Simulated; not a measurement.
# Converging the field response of a CsCaF3 (001), CsF faces film, part 3 of 3

Which settings does the induced dipole of a CsCaF3 (001), CsF faces film need, and which can be cut?

Plane-wave DFT, PBE, built-in PAW (the session's first sound run).

So far, equivalent conductor thickness p/(ε₀AE) (Å): step 2 (single point, setting first choice, PBE) 7.00; step 16 (single point, box 27 Å (run 8), PBE) 6.99; step 17 (run, box 27 Å (run 4), PBE) 7.00; step 18 (single point, box 27 Å (run 9), PBE) 7.00; step 19 (LDA) 7.06.

**20. Single point, box 27 Å (run 10)**

This step: plane-wave DFT, r2SCAN, built-in PAW.

Contents of input.yaml:

```yaml
crystal:
  lattice:
    - [4.52, 0.0, 0.0]
    - [0.0, 4.52, 0.0]
    - [0.0, 0.0, 27.04]
  atoms:
    - { symbol: Cs, position: [0.0, 0.0, 0.3328402367] }
    - { symbol: F, position: [0.5, 0.5, 0.3328402367] }
    - { symbol: Ca, position: [0.5, 0.5, 0.4164201183] }
    - { symbol: F, position: [0.0, 0.5, 0.4164201183] }
    - { symbol: F, position: [0.5, 0.0, 0.4164201183] }
    - { symbol: Cs, position: [0.0, 0.0, 0.5] }
    - { symbol: F, position: [0.5, 0.5, 0.5] }
    - { symbol: Ca, position: [0.5, 0.5, 0.5835798817] }
    - { symbol: F, position: [0.0, 0.5, 0.5835798817] }
    - { symbol: F, position: [0.5, 0.0, 0.5835798817] }
    - { symbol: Cs, position: [0.0, 0.0, 0.6671597633] }
    - { symbol: F, position: [0.5, 0.5, 0.6671597633] }
kpoints:
  mp_grid: { grid: [6, 6, 1] }
hamiltonian:
  xc: r2scan
scf:
  occupations: { method: fixed }
  convergence: { dr2_threshold: 1.0e-10 }
efield:
  axis: 3
  dipole_correction: true
  ramp_position: 0.97
  ramp_width: 0.06
  amplitude: 0.1
output:
  write_potential: true
  write_density: true
  volumetric_format: npy
```

Command:

```
dft run input.yaml --threads 4 --pin off --max-ram 6144MiB --backend cpu --events-out ev --progress --plain --runs-dir out
```

Numbers of over 12 decimals in the logs are rounded to 6 here.

What it wrote:

```text
[...]
Crystal: 12 atoms, lattice volume = 552.438 Å³
Basis set: ecut = 500 eV, 14039 PW (Γ), exchange–correlation on 144×144×800 points (64 copies of the dense FFT grid, shifted against one another)
Bands: 60, of which v1, the nominal top of the filled ones, is band 48 counted from 1 (47 counted from 0)
Symmetry: 8 space group operations
k-points: 10 of 36
[...]
k-point 0: bands = [... 44 lower, -2.7154, -2.5532, -2.3333, -2.3333, 3.2055, 3.9525, 4.1089, 5.0904, ... 8 higher]
  k-point 1: bands = [... 44 lower, -2.7607, -2.5633, -2.3950, -2.3824, 3.4130, 4.1666, 4.3375, 5.3383, ... 8 higher]
  k-point 2: bands = [... 44 lower, -2.8240, -2.5779, -2.5173, -2.4634, 4.0044, 4.7602, 4.9234, 5.7444, ... 8 higher]
  k-point 9: bands = [... 44 lower, -2.6177, -2.5934, -2.2351, -2.2351, 5.7640, 5.7640, 6.1802, 6.2776, ... 8 higher]
[key lines of the parts left out:]
SCF converged after 11 iterations
Free energy (F): -26391.843692 eV
Fermi energy:    -2.235100 eV
Dipole field:    D = 0.025074 V/Å  (p = 0.076550 e·Å, saw-weighted, corrected)
```

Wall time 7.6 s (4 threads of AMD EPYC 9R45, shared host); peak memory 2.2 GiB; 29 s of CPU time.

The dipole corresponds to a conductor 6.780 Å thick, -3.10 % from the first choice, at 1.9 times its CPU time.

**21. Single point, box 27 Å (run 11)**

This step: plane-wave DFT, PBE, norm-conserving.

Changes to input.yaml since step 20:

```diff
@@ -21,3 +21,4 @@
 hamiltonian:
-  xc: r2scan
+  xc: pbe
+  pseudopotentials: { kind: nc }
 scf:
```

What it wrote:

```text
[...]
Crystal: 12 atoms, lattice volume = 552.438 Å³
Basis set: ecut = 1320 eV, 60241 PW (Γ)
Bands: 60, of which v1, the nominal top of the filled ones, is band 48 counted from 1 (47 counted from 0)
Symmetry: 8 space group operations
k-points: 10 of 36
[...]
k-point 0: bands = [... 44 lower, -2.2610, -2.1141, -1.8952, -1.8952, 2.8906, 3.6459, 3.8658, 4.9143, ... 8 higher]
  k-point 1: bands = [... 44 lower, -2.3075, -2.1250, -1.9581, -1.9453, 3.1011, 3.8685, 4.0874, 5.1865, ... 8 higher]
  k-point 2: bands = [... 44 lower, -2.3673, -2.1398, -2.0826, -2.0254, 3.6791, 4.4439, 4.6961, 5.3795, ... 8 higher]
  k-point 9: bands = [... 44 lower, -2.1651, -2.1549, -1.7987, -1.7987, 5.3994, 5.3994, 5.8037, 5.8390, ... 8 higher]
[key lines of the parts left out:]
SCF converged after 13 iterations
Free energy (F): -8819.449796 eV
Fermi energy:    -1.798652 eV
Dipole field:    D = 0.025877 V/Å  (p = 0.079002 e·Å, saw-weighted, corrected)
```

Elapsed: 25 s, on 4 threads; peak memory 4.5 GiB.

The dipole corresponds to a conductor 6.997 Å thick, +0.00 % from the first choice, at 6.6 times its CPU time.

**22. Run, box 27 Å (run 6)**

This step: plane-wave DFT, PBE, JTH PAW.

Changes to input.yaml since step 21:

```diff
@@ -22,3 +22,3 @@
   xc: pbe
-  pseudopotentials: { kind: nc }
+  pseudopotentials: { kind: paw, source: jth }
 scf:
```

What it wrote:

```text
[...]
k-point 0: bands = [... 44 lower, -2.2624, -2.1175, -1.8955, -1.8955, 2.8788, 3.6364, 3.8389, 4.8967, ... 8 higher]
  k-point 1: bands = [... 44 lower, -2.3098, -2.1283, -1.9593, -1.9466, 3.0892, 3.8587, 4.0603, 5.1681, ... 8 higher]
  k-point 2: bands = [... 44 lower, -2.3715, -2.1431, -2.0853, -2.0285, 3.6677, 4.4345, 4.6687, 5.3726, ... 8 higher]
  k-point 9: bands = [... 44 lower, -2.1683, -2.1573, -1.8010, -1.8010, 5.3921, 5.3921, 5.7957, 5.8300, ... 8 higher]
[key lines of the parts left out:]
SCF converged after 15 iterations
Free energy (F): -26281.813865 eV
Fermi energy:    -1.801023 eV
Dipole field:    D = 0.025834 V/Å  (p = 0.078870 e·Å, saw-weighted, corrected)
```

Wall time 31 s (4 threads); peak memory 5.2 GiB; 2 min of CPU time.

The dipole corresponds to a conductor 6.986 Å thick, -0.17 % from the first choice, at 8.0 times its CPU time.

**23. Side by side**

Times are for 4 threads of AMD EPYC 9R45, shared host. The series side by side:

```csv
no.,setting,equivalent conductor thickness p/(ε₀AE) (Å),time,memory (GiB)
1,first choice,6.997,4.5 s,1.2
2,cutoff 250 eV,6.958,1.8 s,0.70
3,cutoff 330 eV,6.990,2.7 s,0.90
4,cutoff 600 eV,6.998,7.1 s,1.8
5,mesh 1x1,7.328,0.62 s,0.54
6,mesh 2x2,7.009,1.1 s,0.87
7,mesh 3x3,6.998,1.6 s,0.82
8,mesh 12x12,6.997,12 s,1.6
9,vacuum 10 Å,6.996,2.8 s,0.91
10,vacuum 14 Å,6.998,3.4 s,1.0
11,vacuum 26 Å,6.997,5.2 s,1.4
12,field 0.005 V/Å,6.997,3.8 s,1.2
13,field 0.03 V/Å,6.997,3.9 s,1.2
14,field 0.3 V/Å,7.000,4 s,1.2
15,SCF threshold 1e-04 eV,6.992,3.6 s,1.2
16,SCF threshold 1e-06 eV,6.996,3.7 s,1.2
17,SCF threshold 1e-08 eV,6.997,3.8 s,1.2
18,"LDA, built-in PAW (420 eV)",7.056,3.9 s,1.1
19,"r2SCAN, built-in PAW (500 eV)",6.780,7.6 s,2.2
20,"PBE, norm-conserving (1320 eV)",6.997,25 s,4.5
21,"PBE, JTH PAW (1500 eV)",6.986,31 s,5.2
```

**24. Outcome**

```yaml
equivalent_conductor_thickness_first_choice: 6.997 Å
equivalent_conductor_thickness_cutoff_600_ev: 6.998 Å
equivalent_conductor_thickness_mesh_1x1: 7.328 Å
equivalent_conductor_thickness_vacuum_26_a: 6.997 Å
equivalent_conductor_thickness_lda_dft_paw_420_ev: 7.056 Å
equivalent_conductor_thickness_r2scan_dft_paw_500_ev: 6.780 Å
```

The first choice gives 7.00 Å. Numerical settings off by more than 1 % against it: mesh 1x1 (+4.7 %). The cheapest single change that stays within 0.5 % is mesh 2x2, at 26 % of the CPU time. Functionals and files move it by +0.8 % (LDA, built-in PAW (420 eV)), -3.1 % (r2SCAN, built-in PAW (500 eV)), under 0.1 % (PBE, norm-conserving (1320 eV)) and -0.2 % (PBE, JTH PAW (1500 eV)). The film is symmetric and its atoms are held, so the dipole is the electronic response to the field alone. Times of a few seconds on a shared host rank the settings only roughly. In 2 runs of the series (cutoff 250 eV and vacuum 10 Å) the program warns that electrons reach the sawtooth's ramp, which makes dipole and work function less sure.

[Logs are printed without paths, hosts, clocks, repeated set-up lines and the standing remarks that a program may print on its own settings, such as how far it seeks lower states.]

[Hosts, paths, dates, database ids (printed as entryN), source tags and the programs' standing remarks are cut or masked in the printed files.]

[Maps of the electrostatic potential energy from the program leave out the sawtooth potential of an applied field or a dipole correction, so their vacuum need not be flat; planar profiles and work functions include it.]
